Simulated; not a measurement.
**2H-VSe2 monolayer in a perpendicular field**

What dipole does a perpendicular field induce in the 2H-VSe2 monolayer, and does the gap follow? A positive field points along +c.

Main program and level: unnamed code; plane-wave DFT, PBE-D3(BJ), built-in PAW (set soft_1); PAW set soft_1.

### Step 1. Set-up

The cell holds 3 atoms: 2 Se and 1 V. Cell: a = 3.330 Å, b = 3.330 Å, c = 37.992 Å, α = 90.0°, β = 90.0°, γ = 120.0°. Vacuum lies along c.

### Step 2. Relaxation

The starting cell is a guess, so the in-plane lattice and the atoms are relaxed first, with the slab cut off from its images along the normal.

The input, input.yaml:

```yaml
crystal:
  lattice:
    - [3.33, 0.0, 0.0]
    - [-1.665, 2.8838645946, 0.0]
    - [0.0, 0.0, 37.9917668892]
  atoms:
    - { symbol: Se, position: [0.3333333333, 0.6666666667, 0.4540457423] }
    - { symbol: V, position: [0.0, 0.0, 0.5], spin: 1.0 }
    - { symbol: Se, position: [0.3333333333, 0.6666666667, 0.5459542577] }
  periodic: [true, true, false]
magnetization:
  spin_polarized: true
kpoints:
  mp_grid: { grid: [12, 12, 1] }
hamiltonian:
  xc: pbe
  dispersion: d3bj
  pseudopotentials: { kind: paw, paw: { folder: soft_1 } }
scf:
  occupations: { method: fermi_dirac, width: 0.05 }
  convergence: { dr2_threshold: 1.0e-09 }
relax:
  f_tol: 0.004
  max_steps: 90
  cell: {}
output:
  write_potential: true
  write_density: true
  volumetric_format: npy
```

Started as:

```bash
$ dft run input.yaml --threads 2 --pin off --max-ram 3072MiB --backend cpu --events-out ev --progress --plain --runs-dir out
```

Numbers of over 12 decimals in the logs are rounded to 6 here.

What it wrote:

```text
Warning: relax.cell: scf.convergence.dr2_threshold = 1e-9 eV is looser than the 1.64810014217e-10 eV advised for a relaxation that steers and ends on the stress (1e-10 eV for each atom of the cell: 3, times the square of relax.cell.stress_2d_tol = 0.05 N/m over 13.5 Å (the atoms' height at the walk's start and 5 Å past either face), 3.706e-2 GPa, over a crystal's default 0.05). What an SCF threshold leaves in a stress goes as its square root, and in the free energy as the threshold itself, and one threshold admits the most on a small cell: [figures from the program's tests cut] Set scf.convergence.dr2_threshold to 1.64810014217e-10 eV or tighter. [rest of the remark cut]
Engine: dft, aarch64-unknown-linux-gnu
Pseudopotentials: kind: paw
Pseudopotential: Se, paw, valence charge 16, recommended cutoff 420 eV (normal), soft_1/Se.paw
Pseudopotential: V, paw, valence charge 13, recommended cutoff 420 eV (normal), soft_1/V.paw
Functional definition: PBE
  parameter kappa = 0.804
  parameter beta = 0.066725
  exchange = pbe_x(kappa = kappa, mu = beta*pi^2/3)
  correlation = pbe_c(beta = beta)
Crystal: 3 atoms, lattice volume = 364.845 Å³
Basis set: ecut = 420 eV, 7267 PW (Γ), exchange–correlation on 48×48×512 points (8 copies of the dense FFT grid, shifted against one another)
Bands: 28, of which v1, the nominal top of the filled ones, is band 23 counted from 1 (22 counted from 0)
Symmetry: 12 space group operations
Space group: P-6m2 (ITA 187), of the structure as read, at distance tolerance 7.1e-5 Å
Magnetic group: BNS 187.209 (UNI 1439), of the structure as read, at distance tolerance 7.1e-5 Å
k-points: 19 of 144 (time reversal used)
Non-local potential: Se, projectors of the file, l = 0: 2, l = 1: 2, l = 2: 3, l = 3: 1
Non-local potential: V, projectors of the file, l = 0: 3, l = 1: 2, l = 2: 3, l = 3: 1
PAW form: soft (Blöchl's): semilocal exchange-correlation on the pseudo side does not see the compensation charge
PAW one-centre angular grid: Se, 590 points (default); XC on 64 Gauss nodes
PAW one-centre angular grid: V, 590 points (default); XC on 64 Gauss nodes
Initial density: superposition of atomic densities (neutral atoms: chi_scale 0, normalization atom)
Starting moments: Σ|m| = 1 μB on 1 of 3 sites
Initial wavefunctions: pseudopotential atomic-orbital guess
Functional: x = pbe(κ = 0.804, μ = 0.219515), c = pbe(β = 0.066725)
SCF iter   1: F=—  HF=-13853.896048 eV  |F-HF|=—  |Δ(HF+E_count)|=         —  Δρ=9.60e-3 (↑9.60e-3 ↓8.35e-3)  dr2=1.42e0  dr2_m=2.47e-2  M=0.846 μB ∫|m|=1.062 μB  β_m=0.30  ethr=3.10e-3  ⟨swp⟩=13.8  Hψ=6556  notcnv=0
Mixer restart at iter 1: flushing history
preconditioner: auto → LDOS  [metal: Δε(μ)=0.107 eV  Ē_g=7.589 eV  σ=0.050 eV  W_gap=0.41  n_scr=22 (ndim 8)  ℏωp=8.0 eV  f_vac=0.801  D(μ)=1.09/eV (n_scr^D=8)]
spin=Collinear: LDOS preconditioning applied to the charge; magnetization (m = ρ↑ − ρ↓) channel mixes plain (no charge-response kernel on spin).
SCF iter   2: F=—  HF=-13853.395082 eV  |F-HF|=—  |Δ(HF+E_count)|=   5.01e-1  Δρ=5.05e-3 (↑4.51e-3 ↓5.05e-3)  dr2=2.80e-1  dr2_m=1.10e-2  M=0.874 μB ∫|m|=1.105 μB  β_m=0.39  ethr=3.10e-3  ⟨swp⟩=3.2  Hψ=2050  notcnv=0  defer=23
SCF iter   3: F=—  HF=-13853.337207 eV  |F-HF|=—  |Δ(HF+E_count)|=         —  Δρ=2.85e-3 (↑2.17e-3 ↓2.85e-3)  dr2=2.82e-2  dr2_m=1.03e-2  M=0.947 μB ∫|m|=1.248 μB  β_m=0.39  ethr=6.21e-4  ⟨swp⟩=3.1  Hψ=1780  notcnv=0  defer=23
SCF iter   4: F=—  HF=-13853.364407 eV  |F-HF|=—  |Δ(HF+E_count)|=   2.72e-2  Δρ=1.98e-3 (↑1.73e-3 ↓1.98e-3)  dr2=8.34e-3  dr2_m=7.87e-3  M=0.969 μB ∫|m|=1.308 μB  β_m=0.70  ethr=6.27e-5  ⟨swp⟩=2.9  Hψ=1775  notcnv=0  defer=23
SCF iter   5: F=—  HF=-13853.390909 eV  |F-HF|=—  |Δ(HF+E_count)|=         —  Δρ=5.41e-4 (↑5.32e-4 ↓5.41e-4)  dr2=4.35e-3  dr2_m=7.86e-4  M=0.992 μB ∫|m|=1.444 μB  β_m=0.70  ethr=1.85e-5  ⟨swp⟩=3.2  Hψ=2533  notcnv=0  defer=23
SCF iter   6: F=—  HF=-13853.390019 eV  |F-HF|=—  |Δ(HF+E_count)|=   8.90e-4  Δρ=5.10e-4 (↑5.10e-4 ↓9.36e-5)  dr2=2.30e-3  dr2_m=2.32e-4  M=0.993 μB ∫|m|=1.455 μB  β_m=0.63  ethr=9.66e-6  ⟨swp⟩=3.0  Hψ=1858  notcnv=0  defer=22
SCF iter   7: F=—  HF=-13853.389870 eV  |F-HF|=—  |Δ(HF+E_count)|=   1.49e-4  Δρ=1.58e-4 (↑7.11e-5 ↓1.58e-4)  dr2=4.15e-4  dr2_m=2.47e-5  M=0.993 μB ∫|m|=1.458 μB  β_m=0.62  ethr=5.12e-6  ⟨swp⟩=2.9  Hψ=1754  notcnv=0  defer=22
SCF iter   8: F=—  HF=-13853.389867 eV  |F-HF|=—  |Δ(HF+E_count)|=   2.92e-6  Δρ=5.98e-5 (↑2.67e-5 ↓5.98e-5)  dr2=1.65e-5  dr2_m=5.30e-6  M=0.993 μB ∫|m|=1.462 μB  β_m=0.76  ethr=9.22e-7  ⟨swp⟩=2.9  Hψ=1591  notcnv=0  defer=22
SCF iter   9: F=—  HF=-13853.389876 eV  |F-HF|=—  |Δ(HF+E_count)|=   8.31e-6  Δρ=1.86e-5 (↑6.07e-6 ↓1.86e-5)  dr2=3.52e-6  dr2_m=4.12e-7  M=0.993 μB ∫|m|=1.465 μB  β_m=0.75  ethr=3.67e-8  ⟨swp⟩=3.5  Hψ=2120  notcnv=0  defer=22
SCF iter  10: F=—  HF=-13853.389876 eV  |F-HF|=—  |Δ(HF+E_count)|=   2.81e-7  Δρ=3.01e-6 (↑1.63e-6 ↓3.01e-6)  dr2=3.09e-7  dr2_m=5.28e-9  M=0.993 μB ∫|m|=1.466 μB  β_m=0.88  ethr=7.82e-9  ⟨swp⟩=2.7  Hψ=1755  notcnv=0  defer=22
SCF iter  11: F=—  HF=-13853.389876 eV  |F-HF|=—  |Δ(HF+E_count)|=   6.21e-9  Δρ=4.89e-7 (↑3.87e-7 ↓4.89e-7)  dr2=2.36e-9  dr2_m=3.39e-10  M=0.993 μB ∫|m|=1.466 μB  β_m=0.94  ethr=6.87e-10  ⟨swp⟩=3.0  Hψ=1712  notcnv=0  defer=22
SCF iter  12: F=-13853.389876 eV  HF=-13853.389876 eV  |F-HF|=6.29e-10  |Δ(HF+E_count)|=   7.26e-8  Δρ=1.72e-7 (↑1.72e-7 ↓1.69e-7)  dr2=8.22e-10  dr2_m=1.41e-11  M=0.993 μB ∫|m|=1.466 μB  ethr=2.22e-12  ⟨swp⟩=8.8  Hψ=7717  notcnv=0
SCF 1 converged in 12 iterations: F = -13853.389876 eV  dr2 = 8.22e-10
  greatest PAW one-centre occupation: 1.000 electrons in one spin orbital (limit 2), on the Se atom at site 2 (counted from 0), in its partial waves of l = 2
relax step   1: F+E_penalty+E_count = -13853.38987604 eV  Δ(F+E_penalty+E_count) = +0.000e0 eV  max|allowed force component| = 1.765e0 eV/Å  Δτ_max = 0.0000 Å  P = -3.522 N/m  Ω = 364.845 Å³  fix = [c, alpha, beta]  reactions: c -0.000 N/m  (12 SCF iters, accepted)
Crystal: 3 atoms, lattice volume = 364.142 Å³
Basis set: ecut = 420 eV, 7243 PW (Γ), exchange–correlation on 48×48×512 points (8 copies of the dense FFT grid, shifted against one another)
Initial density: handed on by an earlier stage of this run
Starting moments: Σ|m| = 1 μB on 1 of 3 sites; this step starts from the density that it was given
Initial wavefunctions: those handed on with the density
iter 1 solved again at ethr=1.50e-4 eV; its pass at ethr=3.10e-3 eV (dr2=6.77e-2 eV) is discarded
[...]
SCF iter  10: F=-13853.685842 eV  HF=-13853.685842 eV  |F-HF|=3.20e-10  |Δ(HF+E_count)|=   1.11e-9  Δρ=4.52e-8 (↑4.52e-8 ↓3.66e-8)  dr2=4.89e-11  dr2_m=3.57e-13  M=0.982 μB ∫|m|=1.264 μB  ethr=1.81e-12  ⟨swp⟩=7.3  Hψ=6516  notcnv=0
SCF 3 converged in 10 iterations: F = -13853.685842 eV  dr2 = 4.89e-11
relax step   3: F+E_penalty+E_count = -13853.68584210 eV  Δ(F+E_penalty+E_count) = -3.171e-2 eV  max|allowed force component| = 1.221e-1 eV/Å  Δτ_max = 0.0572 Å  P = -0.563 N/m  Ω = 359.454 Å³  energy of the carried Pulay correction = +2.227e-4 eV  fix = [c, alpha, beta]  reactions: c -0.000 N/m  (10 SCF iters, accepted)
[...]
relax step   4: F+E_penalty+E_count = -13853.68765985 eV  Δ(F+E_penalty+E_count) = -1.818e-3 eV  max|allowed force component| = 1.412e-2 eV/Å  Δτ_max = 0.0055 Å  P = -0.138 N/m  Ω = 357.743 Å³  energy of the carried Pulay correction = +2.940e-4 eV  fix = [c, alpha, beta]  reactions: c -0.000 N/m  (10 SCF iters, accepted)
[...]
relax step   5: F+E_penalty+E_count = -13853.68777532 eV  Δ(F+E_penalty+E_count) = -1.155e-4 eV  max|allowed force component| = 1.439e-3 eV/Å  Δτ_max = 0.0002 Å  P = -0.003 N/m  Ω = 357.026 Å³  energy of the carried Pulay correction = +3.241e-4 eV  fix = [c, alpha, beta]  reactions: c -0.000 N/m  (8 SCF iters, accepted)
Initial wavefunctions: pseudopotential atomic-orbital guess (no wavefunctions were taken with the density)
iter 1 solved again at ethr=2.58e-7 eV; its pass at ethr=3.10e-3 eV (dr2=1.16e-4 eV) is discarded
SCF iter   1: F=—  HF=-13853.687359 eV  |F-HF|=—  |Δ(HF+E_count)|=         —  Δρ=8.42e-6 (↑8.42e-6 ↓7.26e-6)  dr2=8.21e-7  dr2_m=7.30e-9  M=0.977 μB ∫|m|=1.242 μB  β_m=0.65  ethr=2.58e-7  ⟨swp⟩=6.4  Hψ=10711  notcnv=0
preconditioner: auto → LDOS  [metal: Δε(μ)=0.116 eV  Ē_g=7.699 eV  σ=0.050 eV  W_gap=0.50  n_scr=18 (ndim 8)  ℏωp=8.1 eV  f_vac=0.812  D(μ)=0.39/eV (n_scr^D=4)]
spin=Collinear: LDOS preconditioning applied to the charge; magnetization (m = ρ↑ − ρ↓) channel mixes plain (no charge-response kernel on spin).
SCF iter   2: F=—  HF=-13853.687361 eV  |F-HF|=—  |Δ(HF+E_count)|=   1.27e-6  Δρ=2.60e-6 (↑2.49e-6 ↓2.60e-6)  dr2=1.49e-7  dr2_m=4.50e-10  M=0.977 μB ∫|m|=1.242 μB  β_m=0.46  ethr=1.82e-9  ⟨swp⟩=3.8  Hψ=2387  notcnv=0
SCF iter   3: F=—  HF=-13853.687361 eV  |F-HF|=—  |Δ(HF+E_count)|=   2.12e-7  Δρ=1.79e-6 (↑1.64e-6 ↓1.79e-6)  dr2=2.29e-8  dr2_m=1.33e-10  M=0.977 μB ∫|m|=1.242 μB  β_m=0.46  ethr=3.31e-10  ⟨swp⟩=3.9  Hψ=2265  notcnv=0
SCF iter   4: F=—  HF=-13853.687361 eV  |F-HF|=—  |Δ(HF+E_count)|=   8.61e-8  Δρ=9.62e-7 (↑8.82e-7 ↓9.62e-7)  dr2=4.59e-9  dr2_m=6.38e-11  M=0.977 μB ∫|m|=1.242 μB  β_m=0.46  ethr=5.10e-11  ⟨swp⟩=2.7  Hψ=1956  notcnv=0
SCF iter   5: F=—  HF=-13853.687361 eV  |F-HF|=—  |Δ(HF+E_count)|=   6.43e-8  Δρ=3.71e-7 (↑3.65e-7 ↓3.71e-7)  dr2=8.38e-10  dr2_m=5.53e-11  M=0.977 μB ∫|m|=1.242 μB  β_m=0.66  ethr=1.02e-11  ⟨swp⟩=3.0  Hψ=1855  notcnv=0
SCF iter   6: F=—  HF=-13853.687361 eV  |F-HF|=—  |Δ(HF+E_count)|=   4.39e-8  Δρ=1.11e-7 (↑9.79e-8 ↓1.11e-7)  dr2=1.04e-10  dr2_m=1.87e-12  M=0.977 μB ∫|m|=1.242 μB  β_m=0.55  ethr=1.86e-12  ⟨swp⟩=3.4  Hψ=2260  notcnv=0
SCF iter   7: F=—  HF=-13853.687361 eV  |F-HF|=—  |Δ(HF+E_count)|=   1.85e-9  Δρ=5.51e-8 (↑4.05e-8 ↓5.51e-8)  dr2=1.35e-11  dr2_m=2.38e-12  M=0.977 μB ∫|m|=1.242 μB  β_m=0.77  ethr=1.00e-12  ⟨swp⟩=2.0  Hψ=1355  notcnv=0
SCF iter   8: F=-13853.687361 eV  HF=-13853.687361 eV  |F-HF|=5.46e-12  |Δ(HF+E_count)|=   2.03e-9  Δρ=5.74e-8 (↑5.74e-8 ↓3.76e-8)  dr2=7.26e-11  dr2_m=3.76e-13  M=0.977 μB ∫|m|=1.242 μB  ethr=1.00e-12  ⟨swp⟩=10.9  Hψ=6892  notcnv=0
SCF 6 converged in 8 iterations: F = -13853.687361 eV  dr2 = 7.26e-11
relax step   6: F+E_penalty+E_count = -13853.68736102 eV  Δ(F+E_penalty+E_count) = +4.143e-4 eV  max|allowed force component| = 1.808e-3 eV/Å  Δτ_max = 0.0000 Å  P = +0.005 N/m  Ω = 357.026 Å³  fix = [c, alpha, beta]  reactions: c +0.000 N/m  stress off target by 5.04e-3 N/m on what of the cell is left free  SCF on the basis re-selected at this cell (its energy is not comparable with the rows above)  (8 SCF iters)
basis re-selected at this cell: Δ(F+E_penalty+E_count) = +4.143e-4 eV, ΔP = +0.008 N/m vs the last step (what re-selecting the basis moved, of the pressure what is left beyond the Pulay correction that the steps carried, after the strain that the cell walked since its last selection, with what the two solves' SCF thresholds leave and, on support functions, any second-order correction that the steps lacked; it is no m [...]
WARN: The output density's exchange-correlation potential varies sharply where the density is thin. Do not read a vacuum level from v_tot or v_xc, or from such a field of the output density. On a cell that repeats whose density bears no net charge and no dipole along the vacuum's axis use v_es (v_loc + v_h of the components); under efield.dipole_correction with no amplitude use v_es + v_field, which holds any externa [...]
SCF converged after 8 iterations
Magnetization: 0.9774 μB (22.9887 up, 22.0113 down)
Absolute magnetization: 1.2403 μB (∫|ρ↑−ρ↓|, with the PAW one-centre terms)
Spin contamination: 0.0282 ħ² per cell (⟨S²⟩ above its minimum at these occupations)
Per-site moments (μB) at R_I (Å): [(-0.044917, 1.025864), (0.877321, 1.025864), (-0.044917, 1.025864)]
Free energy (F): -13853.687361 eV
Harris-Foulkes:  -13853.687361 eV  (|F-HF|=5.46e-12)
Internal energy: -13853.683587 eV  (E = F + TS)
E sigma→0 (E₀):  -13853.685474 eV
Entropy (-TS):   -0.003774 eV (-1.258 meV/atom)
Fermi energy:    -5.416039 eV
--- Per-component energies (eV) ---
  E_band       = -1628.248004
  E_kinetic    = 518.328852
  E_local      = -159250.755400  (includes V_loc(G=0)·N_el)
  E_nonlocal   = -627.106599
  E_hartree    = 79323.816947
  E_xc         = -285.949417
  E_vxc        = -327.178929  (∫ρ·V_xc dr)
  E_paw        = -5385.954445  (= ΣΔE_a)
  E_vpaw       = -589.169383  (= ΣTr[D̂ρ^β])
  E_aug_tail   = 0.000366  (compensation charges beyond the density's cutoff)
  E_ewald      = 71854.907850
  E_disp       = -0.971739  (pairwise vdW)
  E_smearing   = -0.003774  (= −TS)
  E_closure    = 0.000000  (closes the sum)
  Σ components = -13853.687361   (vs F -13853.687361, Δ=0.00e0)
--- Forces (eV/Å), atoms counted from 1 ---
  atom   1  Se    -0.00000000    -0.00000000    -0.00180754
  atom   2  V      0.00000000     0.00000000     0.00000000
  atom   3  Se    -0.00000000    -0.00000000     0.00180754
  max |Σ_I F_I| component: 6.59e-17 eV/Å
--- 2D stress c σ (N/m, compression-positive) ---
        0.005038       0.000000       0.000000
        0.000000       0.005038       0.000000
        0.000000       0.000000       0.000000
  P = ½ c Tr σ = 0.0050 N/m
--- Band table (eV; the first three rows and the last of 38) ---
  k-point 0 ↑: bands = [... 19 lower, -7.0197, -6.1429, -6.1429, -5.5634, -2.6612, -2.6612, -2.5901, -2.5901, ... 1 higher]
  k-point 1 ↑: bands = [... 19 lower, -7.0488, -6.2663, -6.1442, -5.5925, -3.0224, -3.0077, -2.7534, -2.5936, ... 1 higher]
  k-point 2 ↑: bands = [... 19 lower, -6.8834, -6.5700, -6.3023, -5.7232, -3.6822, -3.4386, -3.1514, -2.4444, ... 1 higher]
  k-point 18 ↓: bands = [... 19 lower, -8.4624, -8.4379, -6.7323, -4.5584, -3.4865, -2.9731, -2.6727, -1.7327, ... 1 higher]
  the weakly bound empty levels are not read free of the cell's end (no_gap_told)
--- Relaxed structure (5 steps of the walk, 5 accepted, 1 SCFs on fresh bases) ---
  F+E_penalty+E_count = -13853.68736102 eV   max|allowed force component| = 1.808e-3 eV/Å   (the final SCF, on the basis selected at the relaxed cell)
  cell:  # Å, volume = 357.0261 Å³
    - [3.294124, 0.0, 0.0]
    - [-1.647062, 2.852795, 0.0]
    - [0.0, 0.0, 37.9917668892]
  atoms:
    - { symbol: Se, position: [0.333333, 0.666667, 0.457821] }
    - { symbol: V, position: [0, -2.878355989888598e-17, 0.5] }
    - { symbol: Se, position: [0.333333, 0.666667, 0.542179] }
```

The job ended after 2.1 min (2 threads of Arm Neoverse V1, shared host; peak memory 0.7 GiB).

The steps of the relaxation:

```csv
step,energy less that of the first step (eV),largest force component (eV/Å),volume (Å³)
1,0.0000,1.7650,364.85
2,-0.2643,0.6384,364.14
3,-0.2960,0.1221,359.45
4,-0.2978,0.0141,357.74
5,-0.2979,0.0014,357.03
6*,-0.2975,0.0018,357.03
```

Relaxation steps marked * repeat the geometry before them on a plane-wave basis chosen anew for their cell, so energy and pressure can jump there.

The run keeps the 12 symmetry operations that it works with, so distortions that break them were not tested.

```csv
cell as run,before,after,change
a (Å),3.330,3.294,-1.1 %
b (Å),3.330,3.294,-1.1 %
```

The atoms that moved most (Å, along periodic axes as changes of fractional coordinates times the final cell, across vacuum about the mean position):

```
atom     dx     dy      dz  length
 Se1  0.000  0.000   0.143   0.143
 Se3  0.000  0.000  -0.143   0.143
```

The relaxed structure:

```xyz
3
Lattice="3.2941 0.0000 0.0000 -1.6471 2.8528 0.0000 0.0000 0.0000 37.9918" Properties=species:S:1:pos:R:3
Se    0.0000    1.9019   17.3934
V     0.0000    0.0000   18.9959
Se    0.0000    1.9019   20.5983
```

This step gave:

```yaml
energy_at_zero_smearing: -13853.6855 eV
total_moment: 0.9774 μB
site_moments: -0.04492, 0.8773, -0.04492 μB
```

Site moment by atom:

```
atom  site moment (μB)
 Se1            -0.045
  V2             0.877
 Se3            -0.045
```

The lattice constant a goes from 3.330 to 3.294 Å.

(Continued in part 2 of 2.)

[Logs are printed without paths, hosts, clocks, repeated set-up lines and the standing remarks that a program may print on its own settings, such as how far it seeks lower states.]

[Hosts, paths, dates, database ids (printed as entryN), source tags and the programs' standing remarks are cut or masked in the printed files.]

[Maps of the electrostatic potential energy from the program leave out the sawtooth potential of an applied field or a dipole correction, so their vacuum need not be flat; planar profiles and work functions include it.]
